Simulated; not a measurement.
# WO2 (2H monolayer): band gap by G0W0 on PBEsol, part 2 of 2

Aim: the quasiparticle gap of WO2 (2H monolayer), starting from PBEsol.

PBEsol, then G0W0 on it, plane waves, PAW. Known limits of the many-body steps: finite bands, screening cutoff and k mesh; no spin-orbit coupling in G0W0; screening cutoff under 40 eV in some runs; crude mesh.

So far. Step 2 (Bands along the symmetry lines): Over mesh and path the gap is 1.434 eV, from k = Γ to k = (0.333, 0.333, 0.000). The least direct gap found is 1.961 eV, at k = Γ. The program's warnings for this run: xc potential rough in thin density. Step 3 (One-shot GW): Over 6 of 7 irreducible mesh points the G0W0 gap is 2.537 eV, from k = Γ to k = (0.333, 0.333, 0.000). The PBEsol gap of this run on the mesh is 1.434 eV.

In doubt: masses and optical values from hybrid runs of this build are listed as unsure (in some of the runs), which bears on the screening that GW takes from such a start.

### 4. Spin-orbit coupling

This run has two-component orbitals with spin-orbit coupling.

This step: DFT, PBEsol with spin-orbit coupling, plane waves, PAW; PAW set soft_1.

File input.yaml:

```yaml
crystal:
  lattice:
    - [2.8079840141, 0.0, 0.0]
    - [-1.4039920071, 2.4317854897, 0.0]
    - [0.0, 0.0, 28.1]
  atoms:
    - { symbol: W, position: [0.3333333333, 0.6666666667, 0.5] }
    - { symbol: O, position: [0.6666666667, 0.3333333333, 0.543690874] }
    - { symbol: O, position: [0.6666666667, 0.3333333333, 0.456309126] }
  periodic: [true, true, false]
kpoints:
  mp_grid: { grid: [9, 9, 1] }
  band_path:
    path:
      - [0, 0, 0]
      - [0.5, 0, 0]
      - [0.3333333333333, 0.3333333333333, 0]
      - [0, 0, 0]
    npoints: 10
hamiltonian:
  xc: pbesol
  pseudopotentials: { kind: paw_fr, paw: { folder: soft_1 }, xc_functional: pbe }
scf:
  occupations: { method: fixed }
  n_extra_bands: 10
magnetization:
  noncollinear: true
  spin_orbit: true
output:
  eigenvalues: true
```

Run with:

```
$ dft run input.yaml --threads 4 --pin off --max-ram 17510MiB --backend cpu --events-out ev --progress --plain --runs-dir out
```

Numbers of over 12 decimals in the logs are rounded to 6 here.

The program printed:

```text
[...]
non-collinear run that drives no moment, with spin-orbit: no starting moment large enough to seed its density (crystal.atoms[].spin), no starting occupations that ask for one, no magnetisation constraint and no magnetic field, so the semilocal B_xc is pinned to zero
Crystal: 3 atoms, lattice volume = 191.878 Å³
Basis set: ecut = 420 eV, 3777 PW (Γ)
Bands: 36, of which v1, the nominal top of the filled ones, is band 26 counted from 1 (25 counted from 0)
Symmetry: 12 space group operations + 12 with time reversal
[...]
k-points: 12 of 81 (time reversal used)
Projection manifold: j_resolved (fully-relativistic pseudo-atomic orbitals)
[...]
SCF iter   1: F=—  HF=-11406.525923 eV  |F-HF|=—  |Δ(HF+E_count)|=         —  Δρ=6.73e-2  dr2=9.42e0  dr2_m=0.00e0 (ungated)  ethr=3.10e-3  |M|=0.00e0 ∫|m|=0.00e0 μB  |m|>n=0.0e0 m-floor=0.0e0 τ_xc=0.0e0  β_m=0.30  ⟨swp⟩=7.8  Hψ=2735  notcnv=0  defer=63
[...]
SCF iter   8: F=-11404.349996 eV  HF=-11404.349996 eV  |F-HF|=4.02e-8  |Δ(HF+E_count)|=   3.90e-7  Δρ=7.17e-6  dr2=6.82e-8  dr2_m=0.00e0 (ungated)  ethr=3.85e-10  |M|=0.00e0 ∫|m|=0.00e0 μB  |m|>n=0.0e0 m-floor=0.0e0 τ_xc=0.0e0  ⟨swp⟩=29.9  Hψ=5080  notcnv=0
SCF 1 converged in 8 iterations: F = -11404.349996 eV  dr2 = 6.82e-8
[...]
SCF converged after 8 iterations
Magnetization: |M| = 0.0000 μB,  M = (+0.0000, +0.0000, +0.0000) μB
Absolute magnetization: 0.0000 μB (∫|m|)
  site 0: m = (+0.0000, +0.0000, +0.0000) μB, |m| = 0.0000 μB  (R = 0.84 Å)
  site 1: m = (+0.0000, +0.0000, +0.0000) μB, |m| = 0.0000 μB  (R = 0.84 Å)
  site 2: m = (+0.0000, +0.0000, +0.0000) μB, |m| = 0.0000 μB  (R = 0.84 Å)
Free energy (F): -11404.349996 eV
[...]
Internal energy: -11404.349996 eV  (E = F + TS)
E sigma→0 (E₀):  -11404.349996 eV
Fermi energy:    -6.325505 eV
[...]
--- Band table (eV; the first three rows and the last of 12) ---
  k-point 0: bands = [... 22 lower, -9.9489, -9.9489, -6.3255, -6.3255, -4.5686, -4.5686, -4.1491, -4.1491, ... 6 higher]
  k-point 1: bands = [... 22 lower, -9.6971, -9.6971, -6.7528, -6.7528, -4.4419, -4.4419, -4.0141, -4.0141, ... 6 higher]
  k-point 2: bands = [... 22 lower, -9.6276, -9.6276, -7.7331, -7.7331, -4.1161, -4.1161, -3.6746, -3.6746, ... 6 higher]
  k-point 11: bands = [... 22 lower, -10.3400, -10.2924, -8.1359, -7.7447, -4.9065, -4.8878, -2.0104, -1.8121, ... 6 higher]
```

Run time: 30 s. Hardware: 4 threads of Arm Neoverse N1, shared host; peak memory 0.84 GiB.

Numbers from this step:

```
filled bands                    : 26
gap                             : 1.419 eV
valence top at                  : Γ
conduction bottom at            : K
least direct gap                : 1.757 eV
cell height                     : 28.1 Å
thickness between outer atoms   : 2.455 Å
ionisation potential (top face) : 6.325 eV
electron affinity (top face)    : 4.906 eV
```

Over mesh and path the gap is 1.419 eV, from k = Γ to k = (0.333, 0.333, 0.000). The least direct gap found is 1.757 eV, at k = Γ. PBEsol+SOC against PBEsol: 1.419 − 1.434 = −0.015 eV, with the same mesh, set of files (read in its fully relativistic form for the spin-orbit run) and cutoff, and both edges at the same k points.

### 5. Side by side

Each gap is the least one over the points named; times are wall times on shared hosts, not benchmarks. A G0W0 time includes the run's own self-consistent start. Rows marked * are further runs, not shown as steps, whose inputs differ from the G0W0 step on the same start in the columns given; solver thresholds can differ too.

```
       level   mesh       files, cutoff  bands summed, screening                           points  gap (eV)  valence top      conduction bottom  least direct gap (eV)     time
      PBEsol  9×9×1  soft_1 PAW, 420 eV                        -                    mesh and path     1.434            Γ  (0.333, 0.333, 0.000)                  1.961    5.5 s
  PBEsol+SOC  9×9×1  soft_1 PAW, 420 eV                        -                    mesh and path     1.419            Γ  (0.333, 0.333, 0.000)                  1.757     30 s
G0W0@PBEsol*  6×6×1  soft_1 PAW, 420 eV                74, 27 eV   6 of 7 irreducible mesh points     2.751            Γ  (0.333, 0.333, 0.000)                  3.162     16 s
G0W0@PBEsol*  6×6×1  soft_1 PAW, 420 eV               185, 54 eV   6 of 7 irreducible mesh points     2.562            Γ  (0.333, 0.333, 0.000)                  3.162     54 s
 G0W0@PBEsol  6×6×1  soft_1 PAW, 420 eV               385, 90 eV   6 of 7 irreducible mesh points     2.537            Γ  (0.333, 0.333, 0.000)                  3.174  3.5 min
G0W0@PBEsol*  6×6×1  soft_1 PAW, 420 eV              696, 135 eV   6 of 7 irreducible mesh points     2.559            Γ  (0.333, 0.333, 0.000)                  3.185   14 min
G0W0@PBEsol*  9×9×1  soft_1 PAW, 420 eV               185, 54 eV  8 of 12 irreducible mesh points     2.570            Γ  (0.333, 0.333, 0.000)                  3.173  2.6 min
G0W0@PBEsol*  3×3×1  soft_1 PAW, 420 eV               185, 54 eV    all 3 irreducible mesh points     2.290            Γ  (0.333, 0.333, 0.000)                  2.866     15 s
```

### 6. What came out

| Item | Value |
| --- | --- |
| PBEsol gap over mesh and path | 1.434 eV, from k = Γ to k = (0.333, 0.333, 0.000) |
| G0W0@PBEsol gap over 6 of 7 irreducible mesh points | 2.537 eV, from k = Γ to k = (0.333, 0.333, 0.000) |
| PBEsol+SOC gap over mesh and path | 1.419 eV |
| GW settings | 6×6×1 mesh, 372 empty bands, screening to 90 eV, PAW set soft_1 files |
| known limits | finite bands, screening cutoff and k mesh; no spin-orbit coupling in G0W0; screening cutoff under 40 eV in some runs; crude mesh |

**Reading.** Over 6 of 7 irreducible mesh points the G0W0 gap is 2.537 eV, from k = Γ to k = (0.333, 0.333, 0.000). The PBEsol gap of this run on the mesh is 1.434 eV. The two states that bound the G0W0 gap lie that far apart at the start, so the correction of the gap is 2.537 − 1.434 = +1.103 eV. The valence state moves by −6.507 − (−6.317) = −0.190 eV and the conduction state by −3.970 − (−4.883) = +0.913 eV, on the run's own scale; with 74 bands the edge states move by +0.188 and +1.504 eV, so the split between the edges depends on the bands and cutoff. Both edges that PBEsol shows over mesh and path lie at k points where levels were corrected. Levels at other points were not corrected, so a lower G0W0 gap elsewhere in the zone is not ruled out. From 74 bands and 27 eV to 696 bands and 135 eV the gap moves by 2.559 − 2.751 = −0.192 eV (rung by rung 2.751, 2.562, 2.537, 2.559 eV); bands and screening cutoff rise together, so their parts are not told apart. The gap turns back along the series (2.751, 2.562, 2.537, 2.559 eV), so no line is drawn and the limit is not known. With the 9×9×1 mesh in place of the 6×6×1 mesh and all else as in the G0W0@PBEsol row with 185 bands, the gap differs by 2.570 − 2.562 = +0.008 eV, and that of the start by 1.434 − 1.434 = +0.000 eV. With the 3×3×1 mesh in place of the 6×6×1 mesh and all else as in the G0W0@PBEsol row with 185 bands, the gap differs by 2.290 − 2.562 = −0.272 eV, and that of the start by 1.428 − 1.434 = −0.006 eV. G0W0 on other starts in this series, not shown as steps and not all at these settings: 2.829 eV on HSE06 (6×6×1, soft_1 PAW, 185 bands, 54 eV). PBEsol+SOC against PBEsol: 1.419 − 1.434 = −0.015 eV, with the same mesh, set of files (read in its fully relativistic form for the spin-orbit run) and cutoff, and both edges at the same k points. What spin-orbit coupling does to the G0W0 levels was not computed, so no sum with the G0W0 gap is formed. The G0W0 runs are scalar-relativistic. G0W0 is shown with one set of atomic data (soft_1 PAW), so the error from the files is not known here. A screening cutoff under 40 eV is crude: G0W0@PBEsol with 74 bands at 27 eV. The 3×3×1 mesh is crude for this cell: the images of its supercell lie only 8 Å apart.

[Paths, hosts, dates, memory and timing lines, banners, echoed tables and standing remarks are left out of the program output.]

[Logs are printed without paths, hosts, clocks, repeated set-up lines and the standing remarks that a program may print on its own settings, such as how far it seeks lower states.]

[Runs of the session that timed out or met a known fault of the program may be left out.]

[Cells called generated may have been cut or substituted from an entry of the Crystallography Open Database or the Materials Project.]

[Hosts, paths, dates, database ids (printed as entryN), source tags and the programs' standing remarks are cut or masked in the printed files.]
